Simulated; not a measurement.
# Deformation potentials of BN (honeycomb monolayer) by GW

Aim: how the gap of BN (honeycomb monolayer) follows strain, by a semilocal functional, a hybrid and G0W0.

Program: an electronic-structure code. Level of theory: a semilocal functional, HSE06 and G0W0, plane waves, PAW. Results are calculated unless marked as measured.

This is a report of a sequence of runs, with most program output left out.

### Step 1. Set-up

The cell holds 2 atoms: 1 B and 1 N. Its edges and angles: a = 2.511 Å, b = 2.511 Å, c = 23.200 Å, α = 90.0°, β = 90.0°, γ = 120.0°. Vacuum lies along c.

The cell is a database's relaxed one; the positions were relaxed with PBE. The runs that relaxed it are not among those shown. The Coulomb interaction is cut off across the vacuum.

### Step 2. Unstrained: PBE

This step: DFT, PBE, plane waves, PAW; PAW set soft_1.

File input.yaml:

```yaml
crystal:
  lattice:
    - [2.5113617742, 0.0, 0.0]
    - [-1.2556808871, 2.1749030946, 0.0]
    - [0.0, 0.0, 23.2]
  atoms:
    - { symbol: B, position: [0.3333333333, 0.6666666667, 0.5] }
    - { symbol: "N", position: [0.6666666667, 0.3333333333, 0.5] }
  periodic: [true, true, false]
kpoints:
  mp_grid: { grid: [9, 9, 1] }
  band_path:
    path: [[0.0, 0.0, 0.0], [0.5, 0.0, 0.0], [0.3333333333, 0.3333333333, 0.0]]
    npoints: 1
hamiltonian:
  xc: pbe
  pseudopotentials: { kind: paw, paw: { folder: soft_1 } }
scf:
  occupations: { method: fermi_dirac, width: 0.02 }
  n_extra_bands: 4
output:
  eigenvalues: true
  write_density: true
  write_potential: true
  elf: true
  volumetric_format: npy
```

Run with:

```sh
> dft run input.yaml --threads 4 --pin off --max-ram 17510MiB --backend cpu --events-out ev --progress --plain --runs-dir out
```

Run time: 0.8 s. Hardware: 4 threads of Arm Neoverse V2, shared host; peak memory 0.33 GiB.

This step gave:

| Quantity | Value |
| --- | --- |
| gap | 4.663 eV |
| valence top at | K |
| conduction bottom at | K |
| least direct gap | 4.663 eV |
| cell height | 23.2 Å |
| thickness between outer atoms | 0 Å |
| ionisation potential (top face) | 5.817 eV |
| electron affinity (top face) | 1.154 eV |

The gap is direct, at (0.333, 0.333, 0.000).

### Step 3. Unstrained: G0W0

G0W0 replaces the xc potential by the self-energy, built once from these orbitals. Only a window of levels is corrected, while the sums run over the empty bands that the input names. This step takes PAW set soft_1 files.

This step: G0W0 on PBE, plane waves, PAW; PAW set soft_1.

input.yaml, the sections that differ from step 2:

```yaml
kpoints:
  mp_grid: { grid: [9, 9, 1] }
scf:
  occupations: { method: fixed }
gw:
  n_empty_bands: 133
  ecut_chi: 60.0
  qp_bands: [v2, c2]
  qp_kpoints: band_edges
  screening: { model: contour_deformation }
# crystal, hamiltonian: as in step 2
# output: removed
```

Run time: 16 s. Hardware: 4 threads; peak memory 0.65 GiB; 58 s of CPU time.

This step gave:

| Quantity | Value |
| --- | --- |
| bands summed | 137 |
| plane waves in the screening matrix | 155 |
| q-points in the mesh | 81 |
| G0W0 gap on the mesh | 6.257 eV |
| k of the valence top | 0.3333, 0.3333, 0 |
| k of the conduction bottom | 0, 0, 0 |
| starting gap on the mesh | 4.663 eV |
| Z at the valence top | 0.7971 |
| Z at the conduction bottom | 0.9040 |
| least direct G0W0 gap on the computed points | 7.232 eV |

The gap on the mesh goes from 4.66 eV to 6.26 eV, a correction of +1.59 eV, though a band edge has moved to another state.

### Step 4. Unstrained: HSE06

The screened hybrid is the usual rung above semilocal functionals: a quarter of exact exchange, cut off beyond a few ångström.

This step: DFT, HSE06, plane waves, PAW; PAW set soft_1.

File input.yaml:

```yaml
crystal:
  lattice:
    - [2.5113617742, 0.0, 0.0]
    - [-1.2556808871, 2.1749030946, 0.0]
    - [0.0, 0.0, 23.2]
  atoms:
    - { symbol: B, position: [0.3333333333, 0.6666666667, 0.5] }
    - { symbol: "N", position: [0.6666666667, 0.3333333333, 0.5] }
  periodic: [true, true, false]
kpoints:
  mp_grid: { grid: [9, 9, 1] }
  band_path:
    path: [[0.0, 0.0, 0.0], [0.5, 0.0, 0.0], [0.3333333333, 0.3333333333, 0.0]]
    npoints: 1
hamiltonian:
  xc: hse06
  pseudopotentials: { kind: paw, paw: { folder: soft_1 } }
scf:
  occupations: { method: fixed }
  n_extra_bands: 4
output:
  eigenvalues: true
```

The job ended after 17 s (4 threads; peak memory 1.6 GiB).

This step gave:

| Item | Value |
| --- | --- |
| gap | 5.689 eV |
| valence top at | K |
| conduction bottom at | Γ |
| least direct gap | 6.072 eV |
| cell height | 23.2 Å |
| thickness between outer atoms | 0 Å |
| ionisation potential (top face) | 6.593 eV |
| electron affinity (top face) | 0.9039 eV |
| exact-exchange fraction | 0.25 |

The gap stands +1.03 eV against PBE, and the conduction bottom moves to Γ.

### Step 5. Biaxial in xy +4.0 %: PBE

This step: DFT, PBE, plane waves, PAW; PAW set soft_1.

The cell differs from the one that the last finished run ended in (a 2.511 → 2.612 Å, b 2.511 → 2.612 Å).

input.yaml, the sections that differ from step 4:

```yaml
crystal:
  lattice:
    - [2.6118162452, 0.0, 0.0]
    - [-1.3059081226, 2.2618992184, 0.0]
    - [0.0, 0.0, 23.2]
  atoms:
    - { symbol: B, position: [0.3333333333, 0.6666666667, 0.5] }
    - { symbol: "N", position: [0.6666666667, 0.3333333333, 0.5] }
  periodic: [true, true, false]
hamiltonian:
  xc: pbe
  pseudopotentials: { kind: paw, paw: { folder: soft_1 } }
scf:
  occupations: { method: fermi_dirac, width: 0.02 }
  n_extra_bands: 4
# kpoints, output: as in step 4
```

Run time: 0.72 s. Hardware: 4 threads; peak memory 0.33 GiB.

Numbers from this step:

```yaml
gap: 4.358 eV
valence_top_at: K
conduction_bottom_at: K
least_direct_gap: 4.358 eV
cell_height: 23.20 Å
thickness_between_outer_atoms: 0 Å
ionisation_potential_top_face: 5.961 eV
electron_affinity_top_face: 1.603 eV
```

The gap is direct, at (0.333, 0.333, 0.000).

### Step 6. Biaxial in xy +4.0 %: G0W0

This step: G0W0 on PBE, plane waves, PAW; PAW set soft_1.

input.yaml, the sections that differ from step 5:

```yaml
kpoints:
  mp_grid: { grid: [9, 9, 1] }
scf:
  occupations: { method: fixed }
gw:
  n_empty_bands: 133
  ecut_chi: 60.0
  qp_bands: [v2, c2]
  qp_kpoints: band_edges
  screening: { model: contour_deformation }
# crystal, hamiltonian: as in step 5
# output: removed
```

Wall time 19 s (4 threads); peak memory 0.67 GiB; 69 s of CPU time.

Numbers from this step:

| Item | Value |
| --- | --- |
| bands summed | 137 |
| plane waves in the screening matrix | 155 |
| G0W0 gap on the mesh | 6.299 eV |
| k of the valence top | 0.3333, 0.3333, 0 |
| k of the conduction bottom | 0, 0, 0 |
| starting gap on the mesh | 4.358 eV |
| least direct G0W0 gap on the computed points | 6.777 eV |

The gap on the mesh goes from 4.36 eV to 6.30 eV, a correction of +1.94 eV, though a band edge has moved to another state.

### Step 7. Biaxial in xy +4.0 %: HSE06

This step: DFT, HSE06, plane waves, PAW; PAW set soft_1.

File input.yaml:

```yaml
crystal:
  lattice:
    - [2.6118162452, 0.0, 0.0]
    - [-1.3059081226, 2.2618992184, 0.0]
    - [0.0, 0.0, 23.2]
  atoms:
    - { symbol: B, position: [0.3333333333, 0.6666666667, 0.5] }
    - { symbol: "N", position: [0.6666666667, 0.3333333333, 0.5] }
  periodic: [true, true, false]
kpoints:
  mp_grid: { grid: [9, 9, 1] }
  band_path:
    path: [[0.0, 0.0, 0.0], [0.5, 0.0, 0.0], [0.3333333333, 0.3333333333, 0.0]]
    npoints: 1
hamiltonian:
  xc: hse06
  pseudopotentials: { kind: paw, paw: { folder: soft_1 } }
scf:
  occupations: { method: fixed }
  n_extra_bands: 4
output:
  eigenvalues: true
```

Run time: 18 s. Hardware: 4 threads; peak memory 1.8 GiB; 67 s of CPU time.

This step gave:

```
gap                             : 5.754 eV
valence top at                  : K
conduction bottom at            : K
least direct gap                : 5.754 eV
ionisation potential (top face) : 6.732 eV
electron affinity (top face)    : 0.9777 eV
```

The gap stands +1.40 eV against PBE.

### Step 8. Biaxial in xy +0.5 %: PBE

This step: DFT, PBE, plane waves, PAW; PAW set soft_1.

The cell differs from the one that the last finished run ended in (a 2.612 → 2.524 Å, b 2.612 → 2.524 Å).

input.yaml, as its differences from that of step 7:

```diff
@@ -2,4 +2,4 @@
   lattice:
-    - [2.6118162452, 0.0, 0.0]
-    - [-1.3059081226, 2.2618992184, 0.0]
+    - [2.5239185831, 0.0, 0.0]
+    - [-1.2619592915, 2.18577761, 0.0]
     - [0.0, 0.0, 23.2]
@@ -15,6 +15,6 @@
 hamiltonian:
-  xc: hse06
+  xc: pbe
   pseudopotentials: { kind: paw, paw: { folder: soft_1 } }
 scf:
-  occupations: { method: fixed }
+  occupations: { method: fermi_dirac, width: 0.02 }
   n_extra_bands: 4
@@ -22 +22,5 @@
   eigenvalues: true
+  write_density: true
+  write_potential: true
+  elf: true
+  volumetric_format: npy
```

Wall time 0.81 s (4 threads); peak memory 0.33 GiB.

Numbers from this step:

```
gap                             : 4.625 eV
valence top at                  : K
conduction bottom at            : K
least direct gap                : 4.625 eV
ionisation potential (top face) : 5.838 eV
electron affinity (top face)    : 1.213 eV
```

The gap is direct, at (0.333, 0.333, 0.000).

### Step 9. Biaxial in xy +0.5 %: G0W0

This step: G0W0 on PBE, plane waves, PAW; PAW set soft_1.

input.yaml, the sections that differ from step 8:

```yaml
kpoints:
  mp_grid: { grid: [9, 9, 1] }
scf:
  occupations: { method: fixed }
gw:
  n_empty_bands: 133
  ecut_chi: 60.0
  qp_bands: [v2, c2]
  qp_kpoints: band_edges
  screening: { model: contour_deformation }
# crystal, hamiltonian: as in step 8
# output: removed
```

Run time: 18 s. Hardware: 4 threads; peak memory 0.66 GiB.

Numbers from this step:

* bands summed: 137
* plane waves in the screening matrix: 155
* G0W0 gap on the mesh: 6.266 eV
* k of the valence top: 0.3333, 0.3333, 0
* k of the conduction bottom: 0, 0, 0
* starting gap on the mesh: 4.625 eV
* least direct G0W0 gap on the computed points: 7.176 eV

The gap on the mesh goes from 4.63 eV to 6.27 eV, a correction of +1.64 eV, though a band edge has moved to another state.

### Step 10. Biaxial in xy +0.5 %: HSE06

This step: DFT, HSE06, plane waves, PAW; PAW set soft_1.

File input.yaml:

```yaml
crystal:
  lattice:
    - [2.5239185831, 0.0, 0.0]
    - [-1.2619592915, 2.18577761, 0.0]
    - [0.0, 0.0, 23.2]
  atoms:
    - { symbol: B, position: [0.3333333333, 0.6666666667, 0.5] }
    - { symbol: "N", position: [0.6666666667, 0.3333333333, 0.5] }
  periodic: [true, true, false]
kpoints:
  mp_grid: { grid: [9, 9, 1] }
  band_path:
    path: [[0.0, 0.0, 0.0], [0.5, 0.0, 0.0], [0.3333333333, 0.3333333333, 0.0]]
    npoints: 1
hamiltonian:
  xc: hse06
  pseudopotentials: { kind: paw, paw: { folder: soft_1 } }
scf:
  occupations: { method: fixed }
  n_extra_bands: 4
output:
  eigenvalues: true
```

It took 17 s on 4 threads; peak memory 1.6 GiB; 63 s of CPU time.

Numbers from this step:

```yaml
gap: 5.704 eV
valence_top_at: K
conduction_bottom_at: Γ
least_direct_gap: 6.032 eV
ionisation_potential_top_face: 6.613 eV
electron_affinity_top_face: 0.9090 eV
```

The gap stands +1.08 eV against PBE, and the conduction bottom moves to Γ.

### Step 11. Uniaxial along x -1.0 %: PBE

This step: DFT, PBE, plane waves, PAW; PAW set soft_1.

The cell differs from the one that the last finished run ended in (a 2.524 → 2.486 Å, b 2.524 → 2.505 Å, γ 120.0 → 119.8°).

File input.yaml:

```yaml
crystal:
  lattice:
    - [2.4862481565, 0.0, 0.0]
    - [-1.2431240782, 2.1749030946, 0.0]
    - [0.0, 0.0, 23.2]
  atoms:
    - { symbol: B, position: [0.3336983431, 0.6673966862, 0.5] }
    - { symbol: "N", position: [0.6663016569, 0.3326033138, 0.5] }
  periodic: [true, true, false]
kpoints:
  mp_grid: { grid: [9, 9, 1] }
  band_path:
    path: [[0.0, 0.0, 0.0], [0.5, 0.0, 0.0], [0.3333333333, 0.3333333333, 0.0]]
    npoints: 1
hamiltonian:
  xc: pbe
  pseudopotentials: { kind: paw, paw: { folder: soft_1 } }
scf:
  occupations: { method: fermi_dirac, width: 0.02 }
  n_extra_bands: 4
output:
  eigenvalues: true
  write_density: true
  write_potential: true
  elf: true
  volumetric_format: npy
```

It took 1.4 s on 4 threads; peak memory 0.35 GiB; 5 s of CPU time.

Numbers from this step:

```
gap                             : 4.680 eV
valence top at                  : K
conduction bottom at            : Γ
least direct gap                : 4.703 eV
ionisation potential (top face) : 5.797 eV
electron affinity (top face)    : 1.117 eV
```

The gap is indirect, with the least direct gap 0.02 eV higher.

### Step 12. Uniaxial along x -1.0 %: G0W0

This step: G0W0 on PBE, plane waves, PAW; PAW set soft_1.

input.yaml, the sections that differ from step 11:

```yaml
kpoints:
  mp_grid: { grid: [9, 9, 1] }
scf:
  occupations: { method: fixed }
gw:
  n_empty_bands: 133
  ecut_chi: 60.0
  qp_bands: [v2, c2]
  qp_kpoints: band_edges
  screening: { model: contour_deformation }
# crystal, hamiltonian: as in step 11
# output: removed
```

Run time: 43 s. Hardware: 4 threads; peak memory 0.73 GiB; 2.7 min of CPU time.

This step gave:

```yaml
bands_summed: 137
plane_waves_in_the_screening_matrix: 147
g0w0_gap_on_the_mesh: 6.248 eV
k_of_the_valence_top: 0.3333, 0.3333, 0
k_of_the_conduction_bottom: 0, 0, 0
starting_gap_on_the_mesh: 4.680 eV
least_direct_g0w0_gap_on_the_computed_points: 7.290 eV
```

The gap on the mesh goes from 4.68 eV to 6.25 eV, a correction of +1.57 eV. Between the two edge states, bare exchange in place of the xc potential would open the gap by 5.76 eV, and correlation takes back 4.19 eV.

### Step 13. Uniaxial along x -1.0 %: HSE06

This step: DFT, HSE06, plane waves, PAW; PAW set soft_1.

File input.yaml:

```yaml
crystal:
  lattice:
    - [2.4862481565, 0.0, 0.0]
    - [-1.2431240782, 2.1749030946, 0.0]
    - [0.0, 0.0, 23.2]
  atoms:
    - { symbol: B, position: [0.3336983431, 0.6673966862, 0.5] }
    - { symbol: "N", position: [0.6663016569, 0.3326033138, 0.5] }
  periodic: [true, true, false]
kpoints:
  mp_grid: { grid: [9, 9, 1] }
  band_path:
    path: [[0.0, 0.0, 0.0], [0.5, 0.0, 0.0], [0.3333333333, 0.3333333333, 0.0]]
    npoints: 1
hamiltonian:
  xc: hse06
  pseudopotentials: { kind: paw, paw: { folder: soft_1 } }
scf:
  occupations: { method: fixed }
  n_extra_bands: 4
output:
  eigenvalues: true
```

Wall time 28 s (4 threads); peak memory 2.4 GiB.

This step gave:

* gap: 5.674 eV
* valence top at: K
* conduction bottom at: Γ
* least direct gap: 6.113 eV
* ionisation potential (top face): 6.573 eV
* electron affinity (top face): 0.8993 eV

The gap stands +0.99 eV against PBE.

### Step 14. Uniaxial along y +2.0 %: PBE

This step: DFT, PBE, plane waves, PAW; PAW set soft_1.

The cell differs from the one that the last finished run ended in (a 2.486 → 2.511 Å, b 2.505 → 2.549 Å, γ 119.8 → 119.5°).

File input.yaml:

```yaml
crystal:
  lattice:
    - [2.5113617742, 0.0, 0.0]
    - [-1.2556808871, 2.2184011565, 0.0]
    - [0.0, 0.0, 23.2]
  atoms:
    - { symbol: B, position: [0.3339079793, 0.6678159585, 0.5] }
    - { symbol: "N", position: [0.6660920207, 0.3321840415, 0.5] }
  periodic: [true, true, false]
kpoints:
  mp_grid: { grid: [9, 9, 1] }
  band_path:
    path: [[0.0, 0.0, 0.0], [0.5, 0.0, 0.0], [0.3333333333, 0.3333333333, 0.0]]
    npoints: 1
hamiltonian:
  xc: pbe
  pseudopotentials: { kind: paw, paw: { folder: soft_1 } }
scf:
  occupations: { method: fermi_dirac, width: 0.02 }
  n_extra_bands: 4
output:
  eigenvalues: true
  write_density: true
  write_potential: true
  elf: true
  volumetric_format: npy
```

The job ended after 1.4 s (4 threads; peak memory 0.35 GiB; 5 s of CPU time).

This step gave:

```yaml
gap: 4.589 eV
valence_top_at: K
conduction_bottom_at: K
least_direct_gap: 4.589 eV
ionisation_potential_top_face: 5.857 eV
electron_affinity_top_face: 1.268 eV
```

The gap is direct, at (0.333, 0.333, 0.000).

### Step 15. Uniaxial along y +2.0 %: G0W0

This step: G0W0 on PBE, plane waves, PAW; PAW set soft_1.

input.yaml, the sections that differ from step 14:

```yaml
kpoints:
  mp_grid: { grid: [9, 9, 1] }
scf:
  occupations: { method: fixed }
gw:
  n_empty_bands: 133
  ecut_chi: 60.0
  qp_bands: [v2, c2]
  qp_kpoints: band_edges
  screening: { model: contour_deformation }
# crystal, hamiltonian: as in step 14
# output: removed
```

The job ended after 49 s (4 threads; peak memory 0.75 GiB; 3 min of CPU time).

This step gave:

```yaml
bands_summed: 137
plane_waves_in_the_screening_matrix: 155
g0w0_gap_on_the_mesh: 6.274 eV
k_of_the_valence_top: 0.3333, 0.3333, 0
k_of_the_conduction_bottom: 0, 0, 0
starting_gap_on_the_mesh: 4.588 eV
least_direct_g0w0_gap_on_the_computed_points: 7.121 eV
```

The gap on the mesh goes from 4.59 eV to 6.27 eV, a correction of +1.69 eV, though a band edge has moved to another state.

### Step 16. Uniaxial along y +2.0 %: HSE06

This step: DFT, HSE06, plane waves, PAW; PAW set soft_1.

File input.yaml:

```yaml
crystal:
  lattice:
    - [2.5113617742, 0.0, 0.0]
    - [-1.2556808871, 2.2184011565, 0.0]
    - [0.0, 0.0, 23.2]
  atoms:
    - { symbol: B, position: [0.3339079793, 0.6678159585, 0.5] }
    - { symbol: "N", position: [0.6660920207, 0.3321840415, 0.5] }
  periodic: [true, true, false]
kpoints:
  mp_grid: { grid: [9, 9, 1] }
  band_path:
    path: [[0.0, 0.0, 0.0], [0.5, 0.0, 0.0], [0.3333333333, 0.3333333333, 0.0]]
    npoints: 1
hamiltonian:
  xc: hse06
  pseudopotentials: { kind: paw, paw: { folder: soft_1 } }
scf:
  occupations: { method: fixed }
  n_extra_bands: 4
output:
  eigenvalues: true
  write_density: true
  write_potential: true
  elf: true
  volumetric_format: npy
```

Wall time 29 s (4 threads); peak memory 2.4 GiB.

Numbers from this step:

```yaml
gap: 5.716 eV
valence_top_at: K
conduction_bottom_at: Γ
least_direct_gap: 5.994 eV
ionisation_potential_top_face: 6.632 eV
electron_affinity_top_face: 0.9152 eV
```

The gap stands +1.13 eV against PBE, and the conduction bottom moves to Γ.

### Step 17. Gaps under strain

Gaps in eV; G0W0 is the start's gap plus the shift on one mesh and one count of bands for all cells.

```csv
strain,PBE,G0W0@PBE,HSE06,"change, PBE","change, G0W0@PBE","change, HSE06"
unstrained,4.66,6.26,5.69,-,-,-
biaxial in xy +4.0 %,4.36,6.30,5.75,−0.305,+0.042,+0.065
biaxial in xy +0.5 %,4.63,6.27,5.70,−0.038,+0.009,+0.014
uniaxial along x -1.0 %,4.68,6.25,5.67,+0.016,−0.009,−0.015
uniaxial along y +2.0 %,4.59,6.27,5.72,−0.075,+0.017,+0.027
```

### Step 18. Results

```json
{
 "unstrained": "PBE 4.66, G0W0@PBE 6.26, HSE06 5.69 eV",
 "biaxial in xy +4.0 %": "PBE 4.36, G0W0@PBE 6.30, HSE06 5.75 eV",
 "biaxial in xy +0.5 %": "PBE 4.63, G0W0@PBE 6.27, HSE06 5.70 eV",
 "uniaxial along x -1.0 %": "PBE 4.68, G0W0@PBE 6.25, HSE06 5.67 eV",
 "uniaxial along y +2.0 %": "PBE 4.59, G0W0@PBE 6.27, HSE06 5.72 eV"
}
```

In words: Biaxial in xy +4.0 %: the G0W0@PBE gap changes by +0.04 eV. Biaxial in xy +0.5 %: the G0W0@PBE gap changes by under 0.03 eV, which these settings can't resolve. Uniaxial along x -1.0 %: the G0W0@PBE gap changes by under 0.03 eV, which these settings can't resolve. Uniaxial along y +2.0 %: the G0W0@PBE gap changes by under 0.03 eV, which these settings can't resolve. PBE misses the unstrained G0W0@PBE gap by −1.59 eV but its changes by 0.348 eV at most. HSE06 misses the unstrained G0W0@PBE gap by −0.57 eV but its changes by 0.023 eV at most. Levels are read on the mesh, at the zone's corners and at the band edges found on the unstrained path, so a valley that moves off them is missed. The count of screening plane waves jumps between cells, which leaves noise of a few hundredths of an eV in G0W0. The mesh in the plane is coarse for a sheet; gap and any exciton binding can still move on denser ones.

[Paths, hosts, dates, memory and timing lines, banners, echoed tables and standing remarks are left out of the program output.]

[Logs are printed without paths, hosts, clocks, repeated set-up lines and the standing remarks that a program may print on its own settings, such as how far it seeks lower states.]

[Runs of the session that timed out or met a known fault of the program may be left out.]

[Cells called generated may have been cut or substituted from an entry of the Crystallography Open Database or the Materials Project.]

[Hosts, paths, dates, database ids (printed as entryN), source tags and the programs' standing remarks are cut or masked in the printed files.]
